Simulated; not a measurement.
# Stack of 2H-NbS2 under blue phosphorene, shifted by a third of the diagonal in a perpendicular field

Aim: how the stack of 2H-NbS2 under blue phosphorene, shifted by a third of the diagonal screens a field along its normal, and what the field does to its bands. A positive field points along +c.

Program: an electronic-structure code. Level of theory: plane-wave DFT, PBE-D3(BJ), built-in PAW. Results are calculated unless marked as measured.

Most raw output is cut from this account.

**1. Set-up**

The cell holds 5 atoms: 2 S, 1 Nb and 2 P. Its edges and angles: a = 3.310 Å, b = 3.310 Å, c = 46.365 Å, α = 90.0°, β = 90.0°, γ = 120.0°. Regions: layer 1: 2H-NbS2, 3 atoms (2 S and 1 Nb); layer 2: blue phosphorene, 2 atoms (2 P). Vacuum lies along c.

**2. Relaxing the slab**

The starting cell is a guess, so the in-plane lattice and the atoms are relaxed first, with the slab cut off from its images along the normal.

The input, input.yaml:

```yaml
crystal:
  lattice:
    - [3.31, 0.0, 0.0]
    - [-1.655, 2.8665440865, 0.0]
    - [0.0, 0.0, 46.3648053561]
  atoms:
    - { symbol: S, position: [0.3333333333, 0.6666666667, 0.4173424185] }
    - { symbol: Nb, position: [0.0, 0.0, 0.4531972585], spin: 1.0 }
    - { symbol: S, position: [0.3333333333, 0.6666666667, 0.4890520985] }
    - { symbol: P, position: [0.0, 0.0, 0.5559131578] }
    - { symbol: P, position: [0.6666666667, 0.3333333333, 0.5826575815] }
  periodic: [true, true, false]
magnetization:
  spin_polarized: true
kpoints:
  mp_grid: { grid: [12, 12, 1] }
hamiltonian:
  xc: pbe
  dispersion: d3bj
scf:
  occupations: { method: fermi_dirac, width: 0.05 }
  convergence: { dr2_threshold: 1.0e-09 }
relax:
  f_tol: 0.004
  max_steps: 90
  cell: {}
output:
  write_potential: true
  write_density: true
  volumetric_format: npy
```

Started as:

```
$ dft run input.yaml --threads 4 --pin off --max-ram 6144MiB --backend cpu --events-out ev --progress --plain --runs-dir out
```

The job ended after 2 min (4 threads of Arm Neoverse V1, shared host; peak memory 0.92 GiB).

Step by step:

```tsv
step	energy less that of the first step (eV)	largest force component (eV/Å)	volume (Å³)
1	0.0000	1.3537	439.92
2	-0.0646	1.2281	438.99
3	-0.1663	0.2240	434.77
4	-0.1681	0.1220	435.01
5	-0.1700	0.0501	435.47
6	-0.1702	0.0073	434.87
7	-0.1702	0.0031	434.81
8*	-0.1701	0.0031	434.81
```

Relaxation steps marked * repeat the geometry before them on a plane-wave basis chosen anew for their cell, so energy and pressure can jump there.

Forces are held to the 6 operations that the run works with; a distortion that breaks them can't arise in this run.

```tsv
cell as run	before	after	change
a (Å)	3.310	3.291	-0.6 %
b (Å)	3.310	3.291	-0.6 %
```

The atoms that moved most (Å, along periodic axes as changes of fractional coordinates times the final cell, across vacuum about the mean position):

```tsv
atom	dx	dy	dz	length
P5	0.000	0.000	-0.302	0.302
P4	0.000	0.000	-0.289	0.289
S1	0.000	0.000	0.281	0.281
Nb2	0.000	0.000	0.201	0.201
S3	0.000	0.000	0.109	0.109
```

Final coordinates:

```cif
data_structure
_symmetry_space_group_name_H-M 'P 1'
_symmetry_Int_Tables_number 1
_cell_length_a 3.2907
_cell_length_b 3.2907
_cell_length_c 46.3648
_cell_angle_alpha 90.000
_cell_angle_beta 90.000
_cell_angle_gamma 120.000
_cell_volume 434.81
loop_
_atom_site_label
_atom_site_type_symbol
_atom_site_fract_x
_atom_site_fract_y
_atom_site_fract_z
_atom_site_occupancy
S1 S 0.33333 0.66667 0.42339 1
Nb2 Nb 0.00000 0.00000 0.45753 1
S3 S 0.33333 0.66667 0.49140 1
P4 P 0.00000 0.00000 0.54969 1
P5 P 0.66667 0.33333 0.57614 1
```

Numbers from this step:

| Quantity | Value |
| --- | --- |
| energy at zero smearing | -7872.5143 eV |

The lattice constant a goes from 3.310 to 3.291 Å.

**3. Atoms held, field 0, start network**

A sawtooth potential applies the field, turning back in the middle of the vacuum. With the dipole correction the typed value is the field outside the slab. The induced dipole is small, so the SCF threshold is tight.

The cell differs from the one that the last finished run ended in (c 46.365 → 25.082 Å).

The input, input.yaml:

```yaml
crystal:
  lattice:
    - [3.2907154349, 0.0, 0.0]
    - [-1.6453577174, 2.8498431632, 0.0]
    - [0.0, 0.0, 25.0821980418]
  atoms:
    - { symbol: S, position: [0.3333333333, 0.6666666667, 0.3588202272] }
    - { symbol: Nb, position: [0.0, 0.0, 0.4219223277] }
    - { symbol: S, position: [0.3333333333, 0.6666666667, 0.4845385034] }
    - { symbol: P, position: [0.0, 0.0, 0.5922802184] }
    - { symbol: P, position: [0.6666666667, 0.3333333333, 0.6411797728] }
kpoints:
  mp_grid: { grid: [18, 18, 1] }
  band_path:
    path: [[0, 0, 0], [0.5, 0, 0], [0.33333333, 0.33333333, 0], [0, 0, 0]]
    npoints: 16
hamiltonian:
  xc: pbe
  dispersion: d3bj
scf:
  occupations: { method: fermi_dirac, width: 0.02585 }
  convergence: { dr2_threshold: 1.0e-10 }
efield:
  axis: 3
  dipole_correction: true
  ramp_position: 0.97
  ramp_width: 0.06
  amplitude: 0
output:
  dos: { projected: true, e_range: [-6, 5] }
  bader: true
  write_potential: true
  write_density: true
  volumetric_format: npy
  elf: true
```

Run time: 21 s. Hardware: 4 threads; peak memory 0.62 GiB; 81 s of CPU time.

This step gave:

```yaml
energy_at_zero_smearing: -7872.5158 eV
work_function_upper_face: 5.588 eV
work_function_lower_face: 6.190 eV
dipole_along_the_normal: 0.03120 e·Å
step_between_the_vacuum_levels: -0.6020 eV
```

Running mean over a fixed 2.6 Å (it still follows the layers) of the planar mean; the ramp of the sawtooth is left out. Table of electron's electrostatic potential energy less the Fermi level by z:

```tsv
z (Å)	electron's electrostatic potential energy less the Fermi level (eV)
3.5	6.19
4.0	6.19
4.5	6.19
5.0	6.19
5.5	6.18
6.0	6.16
6.5	6.05
7.0	5.50
7.5	3.71
8.0	1.30
8.5	-0.964
9.0	-4.13
9.5	-8.21
10.0	-10.1
10.5	-10.1
11.0	-10.2
11.5	-9.37
12.0	-5.79
12.5	-2.42
13.0	-1.15
13.5	-1.51
14.0	-2.68
14.5	-4.78
15.0	-7.70
15.5	-9.01
16.0	-7.35
16.5	-4.24
17.0	-1.32
17.5	1.92
18.0	4.44
18.5	5.31
19.0	5.52
19.5	5.57
20.0	5.58
20.5	5.59
21.0	5.59
21.5	5.59
22.0	5.59
```

The density of states has structure finer than the step of the table below, so its rows give means over 0.25 eV, whole bins alone (the curve runs from -6 to 1.99 eV). Peaks (eV: height): -4.460: 8.78, -3.790: 8.74, -3.300: 7.39, -2.750: 14.6, -1.290: 7.29, -1.090: 7.59, -0.050: 12.2.

The density of states by energy, zero at the Fermi level; means over each step:

energy (eV), density of states (states/eV a cell) and a bar:
```
    -5.75        0.3 #
    -5.50        0.3 #
    -5.25        2.0 #########
    -5.00        3.5 #################
    -4.75        3.5 ################
    -4.50        3.8 ##################
    -4.25        2.7 #############
    -4.00        2.1 ##########
    -3.75        5.1 ########################
    -3.50        3.5 #################
    -3.25        4.5 #####################
    -3.00        3.1 ##############
    -2.75        6.3 ##############################
    -2.50        3.3 ################
    -2.25        2.4 ###########
    -2.00        3.0 ##############
    -1.75        4.5 ######################
    -1.50        4.6 ######################
    -1.25        5.4 ##########################
    -1.00        3.4 ################
    -0.75        0.9 ####
    -0.50        0.9 ####
    -0.25        3.7 #################
     0.00        4.4 #####################
     0.25        1.3 ######
     0.50        0.8 ###
     0.75        0.3 #
     1.00        0.3 #
     1.25        0.1 
     1.50        0.5 ##
     1.75        1.0 ####
```

Projected DOS per atom over height of the atomic layer and energy from the Fermi level. Layers: S Nb S P P from below.

Ten even steps from '_' (0.00 states/eV) to '@' (2.10 states/eV), each cell a mean:
```
______....
__________
__________
__________
__--______
--@@......
__==__....
______....
**..++----
##--++::::
**--==::..
::----....
======..::
==--==--==
==----::--
====**::::
::::::::::
++==--::::
::--==::..
..--++--::
__________
__________
```
Columns: height of the atomic layer (Å) from 9 to 16.1 (not evenly spaced); rows upwards: energy from the Fermi level (eV) from -5.96 to 1.96.

The electronic bands at the labelled points (eV, zero at the Fermi level):

```tsv
point	band 14	band 15	band 16	band 17	band 18	band 19	band 20	band 21
Γ	-1.15	-0.78	-0.78	-0.12	1.22	3.01	3.01	3.14
halfway	-2.03	-1.51	-1.30	-0.21	-0.04	1.78	2.85	3.02
M	-2.72	-2.04	-1.32	-0.96	-0.15	1.46	3.01	3.17
halfway	-2.71	-2.17	-1.78	-1.44	0.20	2.59	2.94	3.52
K	-2.86	-2.25	-1.90	-1.82	0.61	1.84	2.39	3.52
halfway	-2.75	-1.72	-0.99	-0.26	-0.12	2.43	3.08	3.19
Γ	-1.15	-0.78	-0.78	-0.12	1.22	3.01	3.01	3.14
```

ELF in the ca plane at fractional y = 1.000, with atoms of Nb and P within 0.2 Å of it. It is the smooth field of the valence electrons, not physical close to the nuclei.

Ten even steps from '0' (0.00) to '9' (0.95), each cell a mean:
```
00000000011167576111015992045310000000000000
00000001233236763243103897677532100000000000
00000024567522223576411467777665421000000000
00000246788752225788731123456677752100000000
00000247888763236788741012356678753100000000
00000135777642124677621245667677642000000000
00000012455324542355312688787543210000000000
00000000122157774122004995366421000000000000
00000000011166266210016991025310000000000000
```
Columns run along c (16.0 Å, from fractional 0.22 to 0.86 of the cell), rows up along a (3.3 Å). Atoms in or near the plane, at fractional coordinates: Nb at (0.42, 0.00), P at (0.59, 0.00).

Electrostatic potential energy in the ca plane at fractional y = 1.000, with atoms of Nb and P within 0.2 Å of it. With pseudopotentials it is smooth inside the atoms' cores, unlike the true potential.

Values in eV, 5 rows by 16 columns, each cell a mean:
```
  6   6   6   6   6   6   5   1 -39 -41   0   4 -17 -43  -2   4
  6   6   6   6   6   6   4  -1  -7  -8  -1   3   1  -5  -3   3
  6   6   6   6   6   6   3  -4   0  -1  -4   2   3   0  -6   2
  6   6   6   6   6   6   4   0 -15 -17   0   4  -3 -13  -2   4
  6   6   6   6   6   6   5   0 -45 -47  -1   4 -23 -51  -3   4
```
Columns run along c (16.0 Å, from fractional 0.07 to 0.71 of the cell; values clipped at the 3rd and 97th percentile), rows up along a (3.3 Å). Atoms in or near the plane, at fractional coordinates: Nb at (0.42, 0.00), P at (0.59, 0.00).

Valence density in the ca plane at fractional y = 1.000, with atoms of Nb and P within 0.2 Å of it. It is the smooth field of the valence electrons, not physical close to the nuclei.

Ten steps, logarithmic in the rise over the least value, from '0' (0.0 e/Å³) to '9' (5.0 e/Å³), each cell a mean:
```
00000000123479997432113454455321000000000000
00000001233468886433212455555432100000000000
00000012344445554444322234554432100000000000
00000012345443334454321123344443210000000000
00000012455543334554421122344443210000000000
00000012344444444444321233444443210000000000
00000001234456765443222345554432100000000000
00000001123479997432212455555321100000000000
00000000123489998422113553255321000000000000
```
Columns run along c (16.0 Å, from fractional 0.22 to 0.86 of the cell), rows up along a (3.3 Å). Atoms in or near the plane, at fractional coordinates: Nb at (0.42, 0.00), P at (0.59, 0.00).

The work function of the upper face is 5.59 eV.

**4. Single point, field 0.1 V/Å**

input.yaml, as its differences from that of step 3:

```diff
@@ -25,8 +25,6 @@
   dipole_correction: true
-  ramp_position: 0.97
-  ramp_width: 0.06
-  amplitude: 0
+  ramp_position: 0.951
+  ramp_width: 0.0989
+  amplitude: 0.1
 output:
-  dos: { projected: true, e_range: [-6, 5] }
-  bader: true
   write_potential: true
@@ -34,2 +32 @@
   volumetric_format: npy
-  elf: true
```

Wall time 10 s (4 threads); peak memory 0.59 GiB.

The dipole is 0.0794 e·Å, 0.0482 e·Å from its value without field.

**5. Atoms held, field -0.1 V/Å**

input.yaml, as its differences from that of step 4:

```diff
@@ -27,3 +27,3 @@
   ramp_width: 0.0989
-  amplitude: 0.1
+  amplitude: -0.1
 output:
```

Elapsed: 11 s, on 4 threads; peak memory 0.59 GiB; 42 s of CPU time.

The dipole is -0.0170 e·Å, -0.0482 e·Å from its value without field.

**6. Atoms held, field 0.5 V/Å**

input.yaml, as its differences from that of step 5:

```diff
@@ -25,5 +25,5 @@
   dipole_correction: true
-  ramp_position: 0.951
-  ramp_width: 0.0989
-  amplitude: -0.1
+  ramp_position: 0.8858
+  ramp_width: 0.2291
+  amplitude: 0.5
 output:
```

Elapsed: 10 s, on 4 threads; peak memory 0.59 GiB; 41 s of CPU time.

The dipole is 0.273 e·Å, 0.241 e·Å from its value without field.

**7. Atoms held, field -0.3 V/Å**

input.yaml, as its differences from that of step 6:

```diff
@@ -25,6 +25,8 @@
   dipole_correction: true
-  ramp_position: 0.8858
-  ramp_width: 0.2291
-  amplitude: 0.5
+  ramp_position: 0.9481
+  ramp_width: 0.1046
+  amplitude: -0.3
 output:
+  dos: { projected: true, e_range: [-6, 5] }
+  bader: true
   write_potential: true
@@ -32 +34,2 @@
   volumetric_format: npy
+  elf: true
```

Elapsed: 21 s, on 4 threads; peak memory 0.6 GiB.

The dipole is -0.114 e·Å, -0.145 e·Å from its value without field.

**8. Response, atoms held**

This step: plane-wave DFT, PBE-D3(BJ), built-in PAW; response to a field along the normal, atoms held.

The dipoles give the slope, and the difference of two potentials shows where the field is screened.

This step gave:

| Quantity | Value |
| --- | --- |
| equivalent conductor thickness p/(ε₀AE) | 9.310 Å |
| distance between the outer atoms | 7.082 Å |

Table of dipole of the cell by applied field:

```tsv
applied field (V/Å)	dipole of the cell (e·Å)
-0.300	-0.114
-0.100	-0.0170
0.000	0.0312
0.100	0.0794
0.500	0.273
```

Local field over the applied field, running mean. From the potentials at -0.1 and 0.1 V/Å; running mean over 2.5 Å. Table of local field over applied field by z:

z (Å), local field over applied field and a bar from the least value:
```
        5      0.997 ##############################
        6      0.974 #############################
        7      0.830 #########################
        8      0.500 ###############
        9      0.171 #####
       10      0.033 #
       11      0.010 
       12     -0.005 
       13      0.011 
       14      0.030 #
       15      0.029 #
       16      0.085 ###
       17      0.371 ###########
       18      0.723 ######################
       19      0.941 ############################
       20      0.991 ##############################
       21      0.999 ##############################
```

The induced electron density oscillates, so the rows of the table below give means over windows of 0.5 Å about each position, cut where the curve ends. Its maxima inside the range that stand out by 2 % of the span (Å: e/Å³ per V/Å): 8.08: 0.00371, 9.20: 0.00107, 10.59: 0.00154, 11.98: 4.2e-4, 13.52: 4.5e-5, 14.91: 0.00110, 16.16: 4.4e-5. Its minima: 8.92: 8.7e-4, 10.03: -0.00117, 11.15: -3.7e-4, 12.68: -6.1e-4, 14.21: -4.3e-4, 15.61: -0.00101, 17.14: -0.00376.

Electrons, planar mean, per unit field. Induced electron density against z; means over each step:

```tsv
z (Å)	induced electron density (e/Å³ per V/Å)
4.5	3.8e-6
5.0	1.3e-5
5.5	4.0e-5
6.0	1.2e-4
6.5	3.6e-4
7.0	9.6e-4
7.5	0.00226
8.0	0.00349
8.5	0.00230
9.0	9.9e-4
9.5	5.8e-4
10.0	-8.1e-4
10.5	7.6e-4
11.0	-2.4e-5
11.5	2.1e-5
12.0	3.2e-4
12.5	-3.4e-4
13.0	-3.5e-4
13.5	-2.3e-6
14.0	-2.8e-4
14.5	1.8e-4
15.0	7.8e-4
15.5	-6.4e-4
16.0	-3.8e-4
16.5	-9.6e-4
17.0	-0.00335
17.5	-0.00312
18.0	-0.00171
18.5	-7.4e-4
19.0	-3.0e-4
19.5	-1.1e-4
20.0	-4.1e-5
20.5	-1.4e-5
21.0	-5.8e-6
```

By hand: between -0.1 and 0.1 V/Å the dipole changes by 0.09650 e·Å, a slope of 0.4825 e·Å²/V. A perfect conductor of thickness t has p = ε₀AEt, so t = 180.95 × 0.4825 / 9.378 = 9.31 Å (e/ε₀ = 180.95 V·Å, A in Å²).

The induced dipole is that of a conductor 9.31 Å thick.

**9. Relaxing in the field, field 0.1 V/Å**

This step: plane-wave DFT, PBE-D3(BJ), built-in PAW.

Now the atoms may follow the field. A weak field makes forces of meV/Å to tens of meV/Å, so the force tolerance is set well below the usual one.

input.yaml, the sections that differ from step 7:

```yaml
kpoints:
  mp_grid: { grid: [12, 12, 1] }
efield:
  axis: 3
  dipole_correction: true
  ramp_position: 0.951
  ramp_width: 0.0989
  amplitude: 0.1
relax:
  f_tol: 0.001
  max_steps: 60
output:
  write_potential: true
  write_density: true
  volumetric_format: npy
# crystal, hamiltonian, scf: as in step 7
```

The job ended after 12 s (4 threads; peak memory 0.52 GiB; 45 s of CPU time).

Step by step:

```tsv
step	energy less that of the first step (eV)	largest force component (eV/Å)
1	0.0000	0.0631
2	-0.0002	0.0280
3	-0.0003	0.0060
4	-0.0003	0.0022
5	-0.0003	0.0004
```

The run keeps the 6 symmetry operations that it works with, so distortions that break them were not tested.

The atoms that moved most (Å):

```tsv
atom	dx	dy	dz	length
P5	0.000	0.000	0.019	0.019
P4	0.000	0.000	0.018	0.018
S1	0.000	0.000	-0.016	0.016
S3	0.000	0.000	-0.011	0.011
Nb2	0.000	0.000	-0.010	0.010
```

Final coordinates:

```xyz
5
Lattice="3.2907 0.0000 0.0000 -1.6454 2.8498 0.0000 0.0000 0.0000 25.0822" Properties=species:S:1:pos:R:3
S     0.0000    1.8999    8.9841
Nb    0.0000    0.0000   10.5730
S     0.0000    1.8999   12.1425
P     0.0000    0.0000   14.8736
P     1.6454    0.9499   16.1008
```

This step gave:

```yaml
energy_at_zero_smearing: -7872.5214 eV
dipole_along_the_normal: 0.07972 e·Å
```

The relaxation took 5 steps and lowered the energy by 3.4e-4 eV; the largest force on the free atoms ends at 3.6e-4 eV/Å.

The dipole is 0.0797 e·Å, 0.0485 e·Å from its value without field.

**10. Field on, atoms free, field -0.1 V/Å**

The opposite sign, again from the field-free geometry; the difference of the two cancels what relaxes without a field.

input.yaml, as its differences from that of step 9:

```diff
@@ -24,3 +24,3 @@
   ramp_width: 0.0989
-  amplitude: 0.1
+  amplitude: -0.1
 relax:
```

Run time: 14 s. Hardware: 4 threads; peak memory 0.53 GiB; 55 s of CPU time.

Relaxation path:

```tsv
step	energy less that of the first step (eV)	largest force component (eV/Å)
1	0.0000	0.0525
2	-0.0001	0.0413
3	-0.0004	0.0107
4	-0.0001	0.0774
5	-0.0004	0.0018
6	-0.0004	0.0006
```

Relaxation step 4 was tried and not accepted.

Forces are held to the 6 operations that the run works with; a distortion that breaks them can't arise in this run.

The atoms that moved most (Å):

```tsv
atom	dx	dy	dz	length
P5	0.000	0.000	0.025	0.025
P4	0.000	0.000	0.023	0.023
S1	0.000	0.000	-0.020	0.020
S3	0.000	0.000	-0.015	0.015
Nb2	0.000	0.000	-0.014	0.014
```

The relaxed structure:

```xyz
5
Lattice="3.2907 0.0000 0.0000 -1.6454 2.8498 0.0000 0.0000 0.0000 25.0822" Properties=species:S:1:pos:R:3
S     0.0000    1.8999    8.9804
Nb    0.0000    0.0000   10.5685
S     0.0000    1.8999   12.1386
P     0.0000    0.0000   14.8791
P     1.6454    0.9499   16.1073
```

Numbers from this step:

```yaml
energy_at_zero_smearing: -7872.5154 eV
dipole_along_the_normal: -0.01744 e·Å
```

The relaxation took 6 steps and lowered the energy by 4.4e-4 eV; the largest force on the free atoms ends at 6.2e-4 eV/Å.

The dipole is -0.0174 e·Å, -0.0486 e·Å from its value without field.

(Continued in part 2 of 2.)

[Logs are printed without paths, hosts, clocks, repeated set-up lines and the standing remarks that a program may print on its own settings, such as how far it seeks lower states.]

[Hosts, paths, dates, database ids (printed as entryN), source tags and the programs' standing remarks are cut or masked in the printed files.]

[Maps of the electrostatic potential energy from the program leave out the sawtooth potential of an applied field or a dipole correction, so their vacuum need not be flat; planar profiles and work functions include it.]
